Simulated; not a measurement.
# From PBE to G0W0: BaTiO3 (Pm-3m), part 2 of 3

How far does one-shot GW move the PBE gap of BaTiO3 (Pm-3m)?

PBE, then G0W0 on it, plane waves, PAW. Known limits of the many-body steps: finite bands, screening cutoff and k mesh; no spin-orbit coupling in G0W0.

So far. Step 2 (Bands along the symmetry lines): Over mesh and path the gap is 1.809 eV, from k = (0.500, 0.500, 0.500) to k = Γ. The least direct gap found is 1.912 eV, at k = Γ.

## (3) G0W0 on the 6×6×6 mesh

G0W0 replaces the xc potential by a self-energy built once from the orbitals of the start. Levels are corrected in the window of bands that the input names, at points of the mesh.

This step: G0W0 on PBE, plane waves, PAW.

File input.yaml:

```yaml
crystal:
  lattice:
    - [4.006, 0.0, 0.0]
    - [0.0, 4.006, 0.0]
    - [0.0, 0.0, 4.006]
  atoms:
    - { symbol: Ba, position: [0.5, 0.5, 0.5] }
    - { symbol: Ti, position: [0.0, 0.0, 0.0] }
    - { symbol: O, position: [0.5, 0.0, 0.0] }
    - { symbol: O, position: [0.0, 0.5, 0.0] }
    - { symbol: O, position: [0.0, 0.0, 0.5] }
kpoints:
  mp_grid: { grid: [6, 6, 6] }
hamiltonian:
  xc: pbe
  pseudopotentials: { kind: paw, source: dft }
scf:
  occupations: { method: fixed }
gw:
  n_empty_bands: 1081
  ecut_chi: 380
  qp_bands: [v2, c2]
  qp_kpoints: band_edges
  screening: { model: contour_deformation }
```

Started as:

```console
dft run input.yaml --threads 4 --pin off --max-ram 138240MiB --backend cuda --events-out ev --progress --plain --runs-dir out --devices 1 --max-vram 26GiB
```

Numbers of over 12 decimals in the logs are rounded to 6 here.

Output:

```text
GPUs: using 1 of 1 available (devices: 1).
[...]
GPU FFT provider: cuFFT
GPU libraries: cuBLAS 13.8.2, cuFFT 12.4.0, cuSOLVER 12.3.4
Crystal: 5 atoms, lattice volume = 64.288 Å³
Basis set: ecut = 930 eV, 4139 PW (Γ)
Bands: 25, of which v1, the nominal top of the filled ones, is band 20 counted from 1 (19 counted from 0)
Symmetry: 48 space group operations
[...]
k-points: 20 of 216
[...]
GPU buffer pool allocated for 91125 grid points (all kernels)
[...]
SCF iter   1: F=—  HF=-10146.766987 eV  |F-HF|=—  |Δ(HF+E_count)|=         —  Δρ=9.44e-2  dr2=7.78e0  ethr=3.10e-3  ⟨swp⟩=4.1  Hψ=1984  notcnv=0  defer=24
[...]
SCF iter  10: F=-10144.574156 eV  HF=-10144.574156 eV  |F-HF|=4.92e-9  |Δ(HF+E_count)|=   1.32e-7  Δρ=3.21e-6  dr2=6.90e-9  ethr=2.50e-10  ⟨swp⟩=8.7  Hψ=2329  notcnv=0
SCF 1 converged in 10 iterations: F = -10144.574156 eV  dr2 = 6.90e-9
[...]
NSCF: frozen V_eff on 20 k-points, pencils in batches of 32, up to order 100
the band table was solved once the SCF had ended and its energy, with any forces and stress, was formed, with the checks that follow a solve (2278 applications of the Hamiltonian). They found nothing against the state; the energy, forces and stress were not computed again (output.eigenvalues in the input reference)
[...]
NSCF: frozen V_eff on 20 k-points
G₀W₀ screening: q 1/20
[... further progress lines ...]
SCF converged after 10 iterations
Free energy (F): -10144.574156 eV
[...]
Internal energy: -10144.574156 eV  (E = F + TS)
E sigma→0 (E₀):  -10144.574156 eV
Fermi energy:    10.289876 eV
[...]
--- Band table (eV; the first three rows and the last of 20) ---
  k-point 0: bands = [... 16 lower, 9.1836, 10.1787, 10.1787, 10.1787, 12.0878, 12.0878, 12.0878, 14.2341, ... 1 higher]
  k-point 1: bands = [... 16 lower, 8.9713, 9.5569, 9.9960, 9.9960, 12.1187, 12.5986, 12.5986, 14.2355, ... 1 higher]
  k-point 2: bands = [... 16 lower, 8.6007, 8.7182, 9.7279, 9.7279, 12.1823, 13.4292, 13.4292, 14.2379, ... 1 higher]
  k-point 19: bands = [... 16 lower, 7.9478, 10.2899, 10.2899, 10.2899, 14.4801, 14.4801, 14.4801, 17.1143, ... 1 higher]
--- G₀W₀: contour deformation, 7 samples at zero and on the imaginary axis and 2 off it, 216 q-points, 1081 empty bands' worth ---
  eigenvalues of the whole cell's RPA ε∞ on this k-mesh (on a slab, of 1 + 4πα/V) = 6.4793, 6.4793, 6.4793; static W/v taken at q = 0 is 0.154339
  bands read: the sum over 1101 bands ends inside a degenerate multiplet in 5 slots, whose members it reads at an even weight; the widest, k=0: bands 1101 to 1103 (counted from 1) at 1/3 each
  gw.qp_kpoints: band_edges: 15 of 20 stored k-points solved, in 1 pass; an edge of the gap read off the rows below is read off those points alone
    valence top: of the k-points left out ik 10 came nearest to being solved in a further pass, in band 19 (counted from 1, as in the quasiparticle table): it holds the edge there only if its correction is more favourable than any solved in that band by at least 0.575 eV; those differ by 0.060 eV
    conduction bottom: of the k-points left out ik 5 came nearest to being solved in a further pass, in band 21 (counted from 1, as in the quasiparticle table): it holds the edge there only if its correction is more favourable than any solved in that band by at least 0.535 eV; those differ by 0.063 eV
    ik  band        ε_KS         Σx   Σc(E_QP)       V_xc       Z   E_QP_lin       E_QP  E_QP is
     0    19     10.1787   -25.9642     3.9141   -21.2687  0.7134     9.3832     9.3973  root
     0    20     10.1787   -25.9642     3.9141   -21.2687  0.7134     9.3832     9.3973  root
     0    21     12.0878   -12.6622    -6.8722   -20.2579  0.7239    12.8222    12.8113  root
     0    22     12.0878   -12.6622    -6.8722   -20.2579  0.7239    12.8222    12.8113  root
     1    19      9.9960   -25.6877     3.8321   -21.0862  0.7121     9.2125     9.2265  root
     1    20      9.9960   -25.6877     3.8321   -21.0862  0.7121     9.2125     9.2265  root
     1    21     12.1187   -12.7222    -6.9216   -20.3750  0.7225    12.8611    12.8499  root
     1    22     12.5986   -13.6540    -6.7475   -21.0887  0.7111    13.2965    13.2858  root
     2    19      9.7279   -25.6404     3.9829   -20.8672  0.7097     8.9217     8.9375  root
     2    20      9.7279   -25.6404     3.9829   -20.8672  0.7097     8.9217     8.9375  root
     2    21     12.1823   -12.8517    -7.0258   -20.6246  0.7196    12.9414    12.9293  root
     2    22     13.4292   -14.4937    -7.2046   -22.3909  0.6864    14.1362    14.1219  root
     3    19      9.6150   -25.6774     4.0802   -20.7915  0.7089     8.7924     8.8094  root
     3    20      9.6150   -25.6774     4.0802   -20.7915  0.7089     8.7924     8.8094  root
     3    21     12.2151   -12.9215    -7.0809   -20.7578  0.7180    12.9829    12.9704  root
     3    22     13.8036   -14.7819    -7.5376   -23.0177  0.6729    14.5184    14.5017  root
     4    19      9.7649   -25.2503     3.6459   -20.8588  0.7113     9.0059     9.0194  root
     4    20      9.8528   -25.5182     3.9733   -20.7954  0.7045     9.0885     9.1034  root
     4    21     12.5599   -13.4991    -6.8151   -21.0121  0.7124    13.2688    13.2577  root
     4    22     12.6744   -13.8146    -6.8065   -21.3138  0.7078    13.3783    13.3671  root
     7    19      9.3665   -24.9056     4.3156   -19.8130  0.6938     8.5696     8.5895  root
     7    20      9.9880   -25.5030     4.2855   -20.4486  0.6998     9.2027     9.2191  root
     7    21     13.4065   -14.3446    -7.3122   -22.3625  0.6870    14.1271    14.1122  root
     7    22     13.4993   -14.5780    -7.3391   -22.6178  0.6828    14.2154    14.2001  root
     8    19      9.3002   -24.9605     4.3041   -19.8776  0.6936     8.5010     8.5214  root
     8    20     10.0656   -25.5169     4.3072   -20.4451  0.6995     9.2850     9.3009  root
     8    21     13.4619   -14.4616    -7.3594   -22.5272  0.6844    14.1834    14.1681  root
     8    22     13.8175   -14.7430    -7.6222   -23.0681  0.6719    14.5372    14.5203  root
     9    19      9.4530   -25.1854     4.2863   -20.1043  0.6972     8.6383     8.6581  root
     9    20     10.2402   -25.7216     4.3243   -20.6359  0.7005     9.4638     9.4789  root
     9    21     13.8227   -14.7395    -7.6435   -23.0868  0.6716    14.5434    14.5265  root
     9    22     13.8227   -14.7395    -7.6435   -23.0868  0.6716    14.5434    14.5265  root
    13    19      9.5691   -25.0715     4.3271   -19.9759  0.6950     8.7823     8.8006  root
    13    20      9.9423   -25.3959     4.3013   -20.3326  0.6984     9.1640     9.1804  root
    13    21     13.5850   -14.2595    -7.4940   -22.4617  0.6826    14.3093    14.2933  root
    13    22     13.6455   -14.4259    -7.4679   -22.5932  0.6801    14.3609    14.3449  root
    14    19      9.4903   -24.8760     4.3566   -19.7460  0.6938     8.6976     8.7169  root
    14    20     10.0506   -25.4722     4.3104   -20.4011  0.6991     9.2740     9.2899  root
    14    21     13.6493   -14.4716    -7.4948   -22.6695  0.6796    14.3686    14.3524  root
    14    22     13.9409   -14.6121    -7.7516   -23.0654  0.6692    14.6603    14.6426  root
[...]
17    19      9.9602   -25.3462     4.3301   -20.2513  0.6986     9.1789     9.1954  root
    17    20     10.0930   -25.5477     4.3227   -20.4717  0.6990     9.3244     9.3397  root
    17    21     14.0601   -14.5672    -7.8281   -23.0911  0.6665    14.7738    14.7558  root
    17    22     14.2289   -14.3633    -8.1035   -23.1692  0.6605    14.9508    14.9312  root
    18    19     10.0167   -25.4350     4.3283   -20.3481  0.6988     9.2422     9.2581  root
    18    20     10.2773   -25.8080     4.3149   -20.7398  0.7009     9.5093     9.5239  root
    18    21     14.2915   -14.6732    -8.0707   -23.4372  0.6572    15.0043    14.9849  root
    18    22     14.2915   -14.6732    -8.0707   -23.4372  0.6572    15.0043    14.9849  root
    19    19     10.2899   -25.8376     4.3115   -20.7754  0.7010     9.5248     9.5392  root
    19    20     10.2899   -25.8376     4.3115   -20.7754  0.7010     9.5248     9.5392  root
    19    21     14.4801   -14.6921    -8.3130   -23.6971  0.6496    15.1937    15.1720  root
    19    22     14.4801   -14.6921    -8.3130   -23.6971  0.6496    15.1937    15.1720  root
```

Wall time 4.7 min (1 × NVIDIA H100 80GB HBM3 (shared by 3 runs) with 4 threads of AMD EPYC 7R13 (Zen 3), shared host); peak memory 7 GiB; 8.3 min of CPU time.

This step gave:

```yaml
bands_summed: 1101
rpa_eps_infinity_on_this_mesh_eigenvalues: 6.479, 6.479, 6.479
plane_waves_in_the_screening_matrix: 1045
q_points_in_the_mesh: 216
g0w0_gap_over_the_corrected_points: 3.272 eV
k_of_the_valence_top: -0.5, -0.5, -0.5
k_of_the_conduction_bottom: 0, 0, 0
starting_gap_on_the_mesh: 1.798 eV
z_at_the_valence_top: 0.7010
z_at_the_conduction_bottom: 0.7239
least_direct_g0w0_gap_over_the_corrected_points: 3.414 eV
```

Over 15 of 20 irreducible mesh points the G0W0 gap is 3.272 eV, from k = (-0.500, -0.500, -0.500) to k = Γ. The PBE gap of this run on the mesh is 1.798 eV. The two states that bound the G0W0 gap lie that far apart at the start, so the correction of the gap is 3.272 − 1.798 = +1.474 eV. The start of this run differs from the step before in files (soft_1 PAW and hard PAW) and plane-wave cutoff (420 eV and 930 eV).

Labels follow the order of the start: v1 is the top filled band, c1 the lowest empty one; levels that stay degenerate share a row, the window can cut a multiplet, doubted levels are not marked in this list, bands outside the window were not corrected, and the list may be a part of the corrected levels. The levels before and after the correction (eV, zero at the valence-band top of each column):

|  | conduction bottom | valence top |
| --- | --- | --- |
| Kohn-Sham | 1.80 | 0.00 |
| G0W0 | 3.27 | 0.00 |

|  | level | occupation | energy (eV) |
| --- | --- | --- | --- |
| Kohn-Sham | Γ v2-v1 | 2 | -0.111 |
| Kohn-Sham | Γ c1-c2 | 0 | 1.798 |
| Kohn-Sham | (-0.5 -0.5 -0.5) v2-v1 | 2 | 0.000 |
| Kohn-Sham | (-0.5 -0.5 -0.5) c1-c2 | 0 | 4.190 |
| G0W0 | Γ v2-v1 | 2 | -0.142 |
| G0W0 | Γ c1-c2 | 0 | 3.272 |
| G0W0 | (-0.5 -0.5 -0.5) v2-v1 | 2 | 0.000 |
| G0W0 | (-0.5 -0.5 -0.5) c1-c2 | 0 | 5.633 |

The parts of the quasiparticle energy for the two states that bound the G0W0 gap, in eV on the run's own scale (QP = start + Σx + Σc − Vxc, with Σc at the quasiparticle energy):

| edge | k | band | start | Σx | Σc | Vxc | Z | QP |
| --- | --- | --- | --- | --- | --- | --- | --- | --- |
| valence top | (-0.500, -0.500, -0.500) | 19 | 10.290 | −25.838 | 4.311 | −20.775 | 0.701 | 9.539 |
| conduction bottom | Γ | 21 | 12.088 | −12.662 | −6.872 | −20.258 | 0.724 | 12.811 |

(Continued in part 3 of 3.)

[Paths, hosts, dates, memory and timing lines, banners, echoed tables and standing remarks are left out of the program output.]

[Logs are printed without paths, hosts, clocks, repeated set-up lines and the standing remarks that a program may print on its own settings, such as how far it seeks lower states.]

[Runs of the session that timed out or met a known fault of the program may be left out.]

[Cells called generated may have been cut or substituted from an entry of the Crystallography Open Database or the Materials Project.]

[Hosts, paths, dates, database ids (printed as entryN), source tags and the programs' standing remarks are cut or masked in the printed files.]

[Where an RPA ε∞ is given, it is that of the G0W0 mesh and is not shown converged in it. Names of k-points follow the symmetry that the program found, which can be lower than the space group named. Band edges on a path are those of the sampled points; other points can move an edge, and change direct to indirect where valleys lie close.]

[Hybrid gaps are those of their k-mesh and are not shown converged in it.]
